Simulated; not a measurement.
# Barriers and T(E) in SiC/Cd

Is SiC/Cd a contact for electrons or for holes? The semiconductor is SiC zinc blende(111), undoped, with its far face capped by hydrogen, and the metal is Cd hcp(0001), with SiC wurtzite(0001) between them (whole bilayers). After relaxation the nearest pair at the metal is Cd–Si at 3.09 Å, at a slant. The common net has a side of 3.09 Å, which strains the semiconductor by -0.2 %, the layer between by +0.0 % and the metal by +2.0 %, against typed lattice constants near PBE's. The first steps treat the bulk crystals alone.

Main program and level: unnamed code; PBE DFT, plane waves, PAW files, in the first sound run; inputs show where later runs differ.

## (1) The structure

Symmetry: R3m, No. 160, trigonal system. The conventional cell has a = 3.090 Å, b = 3.090 Å, c = 7.599 Å, α = 90.00°, β = 90.00°, γ = 120.00°. Nearest to Si lie 4 C at 1.89 to 1.90 Å. Nearest to C lie 4 Si at 1.89 to 1.90 Å. Farther neighbours are not listed.

## (2) The strained electrode, 6 atoms, electrode SiC zinc blende(111)

The electrode is held to the junction's net and relaxed along the normal; its spacing is used for the ideal lead layers.

The input, input.yaml:

```yaml
crystal:
  lattice:
    - [3.09, 0.0, 0.0]
    - [-1.545, 2.6760184977, 0.0]
    - [0.0, 0.0, 7.5986039995]
  atoms:
    - { symbol: Si, position: [0.0, 0.0, 0.0] }
    - { symbol: C, position: [0.0, 0.0, 0.25] }
    - { symbol: Si, position: [0.3333333333, 0.6666666667, 0.3333333333] }
    - { symbol: C, position: [0.3333333333, 0.6666666667, 0.5833333333] }
    - { symbol: Si, position: [0.6666666667, 0.3333333333, 0.6666666667] }
    - { symbol: C, position: [0.6666666667, 0.3333333333, 0.9166666667] }
kpoints:
  mp_grid: { grid: [12, 12, 4] }
scf:
  occupations: { method: fermi_dirac, width: 0.1 }
  max_iter: 150
hamiltonian:
  xc: pbe
relax:
  f_tol: 0.01
  max_steps: 40
  cell: { fix: [a, b, angles] }
```

Command:

```sh
$ dft run input.yaml --threads 4 --pin off --max-ram 16384MiB --backend cpu --events-out ev --progress --plain --runs-dir out
```

Numbers of over 12 decimals in the logs are rounded to 6 here.

The log of the run:

```text
Engine: dft, aarch64-unknown-linux-gnu
Pseudopotentials: kind: paw
Pseudopotential: Si, paw, valence charge 4, recommended cutoff 420 eV (normal), Si.paw
Pseudopotential: C, paw, valence charge 4, recommended cutoff 420 eV (normal), C.paw
Functional definition: PBE
  parameter kappa = 0.804
  parameter beta = 0.066725
  exchange = pbe_x(kappa = kappa, mu = beta*pi^2/3)
  correlation = pbe_c(beta = beta)
Crystal: 6 atoms, lattice volume = 62.832 Å³
Basis set: ecut = 420 eV, 1225 PW (Γ), exchange–correlation on 48×48×108 points (8 copies of the dense FFT grid, shifted against one another)
Bands: 18, of which v1, the nominal top of the filled ones, is band 12 counted from 1 (11 counted from 0)
Symmetry: 18 space group operations
Space group: R3m (ITA 160), of the structure as read, at distance tolerance 4.0e-5 Å
k-points: 69 of 576 (time reversal used)
Non-local potential: Si, projectors of the file, l = 0: 2, l = 1: 2, l = 2: 2
Non-local potential: C, projectors of the file, l = 0: 2, l = 1: 2, l = 2: 1
PAW form: soft (Blöchl's): semilocal exchange-correlation on the pseudo side does not see the compensation charge
PAW one-centre angular grid: Si, 110 points (default); XC on 64 Gauss nodes
PAW one-centre angular grid: C, 110 points (default); XC on 64 Gauss nodes
Initial density: superposition of atomic densities (neutral atoms: chi_scale 0, normalization atom), corrected by the library's trained network
Initial wavefunctions: pseudopotential atomic-orbital guess
Functional: x = pbe(κ = 0.804, μ = 0.219515), c = pbe(β = 0.066725)
SCF iter   1: F=—  HF=-2661.479184 eV  |F-HF|=—  |Δ(HF+E_count)|=         —  Δρ=2.36e-3  dr2=3.69e-3  ethr=1.77e-3  ⟨swp⟩=5.8  Hψ=7141  notcnv=0
preconditioner: auto → none  [insulator: Δε(μ)=1.338 eV  Ē_g=11.876 eV  σ=0.100 eV  W_gap=1.00  n_scr=4 (ndim 8)  ℏωp=22.9 eV  f_vac=0.000  D(μ)=0.00/eV (n_scr^D=0)  ε∞_Penn≈4.7]
SCF iter   2: F=—  HF=-2661.479153 eV  |F-HF|=—  |Δ(HF+E_count)|=   3.15e-5  Δρ=5.53e-4  dr2=5.72e-5  ethr=1.54e-5  ⟨swp⟩=2.3  Hψ=2590  notcnv=0
SCF iter   3: F=—  HF=-2661.479320 eV  |F-HF|=—  |Δ(HF+E_count)|=   1.68e-4  Δρ=2.58e-4  dr2=1.18e-5  ethr=2.38e-7  ⟨swp⟩=2.8  Hψ=1968  notcnv=0
iter 4 did not close the SCF: its close was put off for the readings that it lacked (scf_convergence_deferred on its scf_iter line)
SCF iter   4: F=-2661.479366 eV  HF=-2661.479366 eV  |F-HF|=1.87e-7  |Δ(HF+E_count)|=   4.61e-5  Δρ=1.36e-5  dr2=5.13e-8  ethr=4.93e-8  ⟨swp⟩=2.0  Hψ=1943  notcnv=0
iter 5 did not close the SCF: its close was put off for the readings that it lacked (scf_convergence_deferred on its scf_iter line)
SCF iter   5: F=-2661.479367 eV  HF=-2661.479367 eV  |F-HF|=6.85e-10  |Δ(HF+E_count)|=   2.10e-7  Δρ=1.53e-6  dr2=1.00e-9  ethr=2.14e-10  ⟨swp⟩=2.0  Hψ=1966  notcnv=0
SCF iter   6: F=-2661.479367 eV  HF=-2661.479367 eV  |F-HF|=3.96e-11  |Δ(HF+E_count)|=  8.23e-10  Δρ=2.85e-7  dr2=2.98e-11  ethr=4.18e-12  ⟨swp⟩=1.4  Hψ=3501  notcnv=0
SCF 1 converged in 6 iterations: F = -2661.479367 eV  dr2 = 2.98e-11
  greatest PAW one-centre occupation: 0.644 electrons in one spin orbital (limit 2), on the C atom at site 5 (counted from 0), in its partial waves of l = 0
relax step   1: F+E_penalty+E_count = -2661.47936651 eV  Δ(F+E_penalty+E_count) = +0.000e0 eV  max|allowed force component| = 3.411e-2 eV/Å  Δτ_max = 0.0000 Å  P = +0.607 GPa  Ω = 62.832 Å³  fix = [a, b, alpha, beta, gamma]  reactions: a +1.296, b +1.296 GPa  (6 SCF iters, dr2 threshold 1.00e-7 eV, accepted)
Crystal: 6 atoms, lattice volume = 62.780 Å³
Initial density: handed on by an earlier stage of this run
Initial wavefunctions: those handed on with the density
iter 1 solved again at ethr=1.65e-7 eV; its pass at ethr=3.10e-3 eV (dr2=3.97e-5 eV) is discarded
SCF iter   1: F=—  HF=-2661.479617 eV  |F-HF|=—  |Δ(HF+E_count)|=         —  Δρ=2.48e-4  dr2=4.24e-5  ethr=1.65e-7  ⟨swp⟩=2.8  Hψ=6922  notcnv=0
preconditioner: auto → none  [insulator: Δε(μ)=1.366 eV  Ē_g=11.892 eV  σ=0.100 eV  W_gap=1.00  n_scr=4 (ndim 8)  ℏωp=23.0 eV  f_vac=0.000  D(μ)=0.00/eV (n_scr^D=0)  ε∞_Penn≈4.7]
SCF iter   2: F=—  HF=-2661.479629 eV  |F-HF|=—  |Δ(HF+E_count)|=   1.24e-5  Δρ=6.18e-5  dr2=1.84e-6  ethr=1.65e-7  ⟨swp⟩=2.0  Hψ=1884  notcnv=0
iter 3 did not close the SCF: its close was put off for the readings that it lacked (scf_convergence_deferred on its scf_iter line)
SCF iter   3: F=-2661.479629 eV  HF=-2661.479629 eV  |F-HF|=5.73e-10  |Δ(HF+E_count)|=   4.82e-7  Δρ=1.71e-5  dr2=9.67e-8  ethr=7.67e-9  ⟨swp⟩=2.3  Hψ=2084  notcnv=0
iter 4 did not close the SCF: its close was put off for the readings that it lacked (scf_convergence_deferred on its scf_iter line)
SCF iter   4: F=-2661.479629 eV  HF=-2661.479629 eV  |F-HF|=1.71e-9  |Δ(HF+E_count)|=   6.04e-9  Δρ=2.90e-6  dr2=2.13e-9  ethr=4.03e-10  ⟨swp⟩=2.0  Hψ=2070  notcnv=0
iter 5 did not close the SCF: its close was put off for the readings that it lacked (scf_convergence_deferred on its scf_iter line)
SCF iter   5: F=-2661.479629 eV  HF=-2661.479629 eV  |F-HF|=4.18e-11  |Δ(HF+E_count)|=   1.85e-9  Δρ=3.42e-7  dr2=3.94e-11  ethr=8.88e-12  ⟨swp⟩=2.6  Hψ=2111  notcnv=0
SCF iter   6: F=-2661.479629 eV  HF=-2661.479629 eV  |F-HF|=0.00e0  |Δ(HF+E_count)|=  4.87e-11  Δρ=5.58e-8  dr2=8.91e-13  ethr=1.00e-12  ⟨swp⟩=1.0  Hψ=2760  notcnv=0
SCF 2 converged in 6 iterations: F = -2661.479629 eV  dr2 = 8.91e-13
relax step   2: F+E_penalty+E_count = -2661.47962892 eV  Δ(F+E_penalty+E_count) = -2.624e-4 eV  max|allowed force component| = 2.836e-2 eV/Å  Δτ_max = 0.0000 Å  P = +0.787 GPa  Ω = 62.780 Å³  energy of the carried Pulay correction = +9.321e-5 eV  fix = [a, b, alpha, beta, gamma]  reactions: a +1.332, b +1.332 GPa  (6 SCF iters, dr2 threshold 6.00e-7 eV, accepted)
Crystal: 6 atoms, lattice volume = 62.753 Å³
iter 1 solved again at ethr=8.37e-8 eV; its pass at ethr=3.10e-3 eV (dr2=2.01e-5 eV) is discarded
SCF iter   1: F=—  HF=-2661.479735 eV  |F-HF|=—  |Δ(HF+E_count)|=         —  Δρ=1.92e-4  dr2=2.26e-5  ethr=8.37e-8  ⟨swp⟩=2.8  Hψ=6794  notcnv=0
preconditioner: auto → none  [insulator: Δε(μ)=1.363 eV  Ē_g=11.895 eV  σ=0.100 eV  W_gap=1.00  n_scr=4 (ndim 8)  ℏωp=23.0 eV  f_vac=0.000  D(μ)=0.00/eV (n_scr^D=0)  ε∞_Penn≈4.7]
SCF iter   2: F=—  HF=-2661.479750 eV  |F-HF|=—  |Δ(HF+E_count)|=   1.52e-5  Δρ=5.45e-5  dr2=1.32e-6  ethr=8.37e-8  ⟨swp⟩=2.4  Hψ=1941  notcnv=0
iter 3 did not close the SCF: its close was put off for the readings that it lacked (scf_convergence_deferred on its scf_iter line)
SCF iter   3: F=-2661.479750 eV  HF=-2661.479750 eV  |F-HF|=1.92e-9  |Δ(HF+E_count)|=   4.30e-7  Δρ=1.21e-5  dr2=4.38e-8  ethr=5.48e-9  ⟨swp⟩=2.7  Hψ=2041  notcnv=0
iter 4 did not close the SCF: its close was put off for the readings that it lacked (scf_convergence_deferred on its scf_iter line)
SCF iter   4: F=-2661.479750 eV  HF=-2661.479750 eV  |F-HF|=4.22e-10  |Δ(HF+E_count)|=   1.01e-9  Δρ=2.62e-6  dr2=1.95e-9  ethr=1.82e-10  ⟨swp⟩=2.2  Hψ=2049  notcnv=0
iter 5 did not close the SCF: its close was put off for the readings that it lacked (scf_convergence_deferred on its scf_iter line)
SCF iter   5: F=-2661.479750 eV  HF=-2661.479750 eV  |F-HF|=1.96e-11  |Δ(HF+E_count)|=  5.76e-10  Δρ=2.56e-7  dr2=2.06e-11  ethr=8.14e-12  ⟨swp⟩=2.0  Hψ=2055  notcnv=0
SCF iter   6: F=-2661.479750 eV  HF=-2661.479750 eV  |F-HF|=2.27e-12  |Δ(HF+E_count)|=  2.68e-11  Δρ=4.57e-8  dr2=5.38e-13  ethr=1.00e-12  ⟨swp⟩=1.0  Hψ=2760  notcnv=0
SCF 3 converged in 6 iterations: F = -2661.479750 eV  dr2 = 5.38e-13
relax step   3: F+E_penalty+E_count = -2661.47974980 eV  Δ(F+E_penalty+E_count) = -1.209e-4 eV  max|allowed force component| = 9.692e-3 eV/Å  Δτ_max = 0.0004 Å  P = +0.880 GPa  Ω = 62.753 Å³  energy of the carried Pulay correction = +1.419e-4 eV  fix = [a, b, alpha, beta, gamma]  reactions: a +1.322, b +1.322 GPa  (6 SCF iters, dr2 threshold 2.31e-7 eV, accepted)
Initial wavefunctions: pseudopotential atomic-orbital guess (no wavefunctions were taken with the density)
iter 1 solved again at ethr=7.94e-8 eV; its pass at ethr=3.10e-3 eV (dr2=1.91e-5 eV) is discarded
SCF iter   1: F=—  HF=-2661.479602 eV  |F-HF|=—  |Δ(HF+E_count)|=         —  Δρ=7.19e-6  dr2=7.19e-9  ethr=7.94e-8  ⟨swp⟩=3.0  Hψ=10472  notcnv=0
preconditioner: auto → none  [insulator: Δε(μ)=1.362 eV  Ē_g=11.894 eV  σ=0.100 eV  W_gap=1.00  n_scr=4 (ndim 8)  ℏωp=23.0 eV  f_vac=0.000  D(μ)=0.00/eV (n_scr^D=0)  ε∞_Penn≈4.7]
SCF iter   2: F=—  HF=-2661.479625 eV  |F-HF|=—  |Δ(HF+E_count)|=   2.30e-5  Δρ=3.91e-6  dr2=2.54e-9  ethr=3.00e-11  ⟨swp⟩=3.1  Hψ=2782  notcnv=0
SCF iter   3: F=—  HF=-2661.479625 eV  |F-HF|=—  |Δ(HF+E_count)|=   1.73e-9  Δρ=2.45e-6  dr2=7.95e-10  ethr=1.06e-11  ⟨swp⟩=1.0  Hψ=1242  notcnv=0
iter 4 did not close the SCF: its close was put off for the readings that it lacked (scf_convergence_deferred on its scf_iter line)
SCF iter   4: F=-2661.479625 eV  HF=-2661.479625 eV  |F-HF|=1.82e-12  |Δ(HF+E_count)|=   1.51e-9  Δρ=2.28e-7  dr2=1.75e-11  ethr=3.31e-12  ⟨swp⟩=2.6  Hψ=2050  notcnv=0
iter 5 did not close the SCF: its close was put off for the readings that it lacked (scf_convergence_deferred on its scf_iter line)
SCF iter   5: F=-2661.479625 eV  HF=-2661.479625 eV  |F-HF|=1.36e-12  |Δ(HF+E_count)|=  6.82e-12  Δρ=9.25e-8  dr2=3.46e-12  ethr=1.00e-12  ⟨swp⟩=1.0  Hψ=1242  notcnv=0
iter 6 did not close the SCF: its close was put off for the readings that it lacked (scf_convergence_deferred on its scf_iter line)
SCF iter   6: F=-2661.479625 eV  HF=-2661.479625 eV  |F-HF|=1.36e-12  |Δ(HF+E_count)|=  1.82e-12  Δρ=3.65e-8  dr2=4.37e-13  ethr=1.00e-12  ⟨swp⟩=1.0  Hψ=1242  notcnv=0
iter 7 did not close the SCF: its close was put off for the readings that it lacked (scf_convergence_deferred on its scf_iter line)
SCF iter   7: F=-2661.479625 eV  HF=-2661.479625 eV  |F-HF|=0.00e0  |Δ(HF+E_count)|=  1.36e-12  Δρ=1.99e-8  dr2=1.25e-13  ethr=1.00e-12  ⟨swp⟩=1.0  Hψ=1242  notcnv=0
SCF iter   8: F=-2661.479625 eV  HF=-2661.479625 eV  |F-HF|=9.09e-13  |Δ(HF+E_count)|=    0.00e0  Δρ=5.40e-9  dr2=7.76e-15  ethr=1.00e-12  ⟨swp⟩=1.8  Hψ=2932  notcnv=0
SCF 4 converged in 8 iterations: F = -2661.479625 eV  dr2 = 7.76e-15
relax step   4: F+E_penalty+E_count = -2661.47962451 eV  Δ(F+E_penalty+E_count) = +1.253e-4 eV  max|allowed force component| = 9.687e-3 eV/Å  Δτ_max = 0.0000 Å  P = +0.877 GPa  Ω = 62.753 Å³  fix = [a, b, alpha, beta, gamma]  reactions: a +1.320, b +1.320 GPa  stress off target by 1.07e-2 GPa on what of the cell is left free  SCF on the basis re-selected at this cell (its energy is not comparable with the rows above)  (8 SCF iters)
basis re-selected at this cell: Δ(F+E_penalty+E_count) = +1.253e-4 eV, ΔP = -0.003 GPa vs the last step (what re-selecting the basis moved, of the pressure what is left beyond the Pulay correction that the steps carried, after the strain that the cell walked since its last selection, with what the two solves' SCF thresholds leave and, on support functions, any second-order correction that the steps lacked; it is no m [...]
SCF converged after 8 iterations
Free energy (F): -2661.479625 eV
Harris-Foulkes:  -2661.479625 eV  (|F-HF|=9.09e-13)
Internal energy: -2661.479569 eV  (E = F + TS)
E sigma→0 (E₀):  -2661.479597 eV
Entropy (-TS):   -0.000055 eV (-0.009 meV/atom)
Fermi energy:    10.121481 eV
--- Per-component energies (eV) ---
  E_band       = 83.491675
  E_kinetic    = 405.408620
  E_local      = -315.202422  (includes V_loc(G=0)·N_el)
  E_nonlocal   = 155.142734
  E_hartree    = 96.489220
  E_xc         = -315.928607
  E_vxc        = -327.353041  (∫ρ·V_xc dr)
  E_paw        = -1836.120591  (= ΣΔE_a)
  E_vpaw       = -27.482688  (= ΣTr[D̂ρ^β])
  E_aug_tail   = 0.000034  (compensation charges beyond the density's cutoff)
  E_ewald      = -851.268555
  E_smearing   = -0.000055  (= −TS)
  E_closure    = 0.000000  (closes the sum)
  Σ components = -2661.479625   (vs F -2661.479625, Δ=0.00e0)
--- Forces (eV/Å), atoms counted from 1 ---
  atom   1  Si    -0.00000000     0.00000000     0.00968752
  atom   2  C      0.00000000    -0.00000000    -0.00968736
  atom   3  Si    -0.00000000     0.00000000     0.00968752
  atom   4  C      0.00000000    -0.00000000    -0.00968736
  atom   5  Si    -0.00000000     0.00000000     0.00968752
  atom   6  C      0.00000000    -0.00000000    -0.00968736
  max |Σ_I F_I| component: 4.62e-7 eV/Å
--- Stress (GPa, compression-positive) ---
        1.320379      -0.000000       0.000000
        0.000000       1.320379      -0.000000
        0.000000      -0.000000      -0.010722
  P = ⅓ Tr σ = 0.8767 GPa (8.767 kbar)
--- Relaxed structure (3 steps of the walk, 3 accepted, 1 SCFs on fresh bases) ---
  F+E_penalty+E_count = -2661.47962451 eV   max|allowed force component| = 9.687e-3 eV/Å   (the final SCF, on the basis selected at the relaxed cell)
  cell:  # Å, volume = 62.7526 Å³
    - [3.090000, 0, 0]
    - [-1.545000, 2.676018, 0]
    - [0, 0, 7.588990]
  atoms:
    - { symbol: Si, position: [0, 0, 4.874965205861806e-5] }
    - { symbol: C, position: [0, 0, 0.249951] }
    - { symbol: Si, position: [0.333333, 0.666667, 0.333382] }
    - { symbol: C, position: [0.333333, 0.666667, 0.583285] }
    - { symbol: Si, position: [0.666667, 0.333333, 0.666715] }
    - { symbol: C, position: [0.666667, 0.333333, 0.916618] }
```

The job ended after 6.7 s (4 threads of Arm Neoverse V2, shared host; peak memory 0.43 GiB).

The steps of the relaxation:

```
step  energy less that of the first step (eV)  largest force component (eV/Å)  pressure (GPa)  volume (Å³)
   1                                   0.0000                          0.0341            0.61        62.83
   2                                  -0.0003                          0.0284            0.79        62.78
   3                                  -0.0004                          0.0097            0.88        62.75
  4*                                  -0.0003                          0.0097            0.88        62.75
```

Relaxation steps marked * repeat the geometry before them on a plane-wave basis chosen anew for their cell, so energy and pressure can jump there.

Forces are held to the 18 operations that the run works with; a distortion that breaks them can't arise in this run.

```
     cell as run  before  after  change
           a (Å)   3.090  3.090  +0.0 %
           b (Å)   3.090  3.090  +0.0 %
           c (Å)   7.599  7.589  -0.1 %
volume (Å³/atom)   10.47  10.46  -0.1 %
```

Final coordinates:

```xyz
6
Lattice="3.0900 0.0000 0.0000 -1.5450 2.6760 0.0000 0.0000 0.0000 7.5890" Properties=species:S:1:pos:R:3 pbc="T T T"
Si    0.0000    0.0000    0.0004
C     0.0000    0.0000    1.8969
Si    0.0000    1.7840    2.5300
C     0.0000    1.7840    4.4265
Si    1.5450    0.8920    5.0597
C     1.5450    0.8920    6.9562
```

This step gave:

```
free energy  : -2661.4796 eV
Fermi energy : 10.12 eV
pressure     : 0.8767 GPa
```

[end of part 1 of 5]

[Logs are printed without paths, hosts, clocks, repeated set-up lines and the standing remarks that a program may print on its own settings, such as how far it seeks lower states.]

[Hosts, paths, dates, database ids (printed as entryN), source tags and the programs' standing remarks are cut or masked in the printed files.]
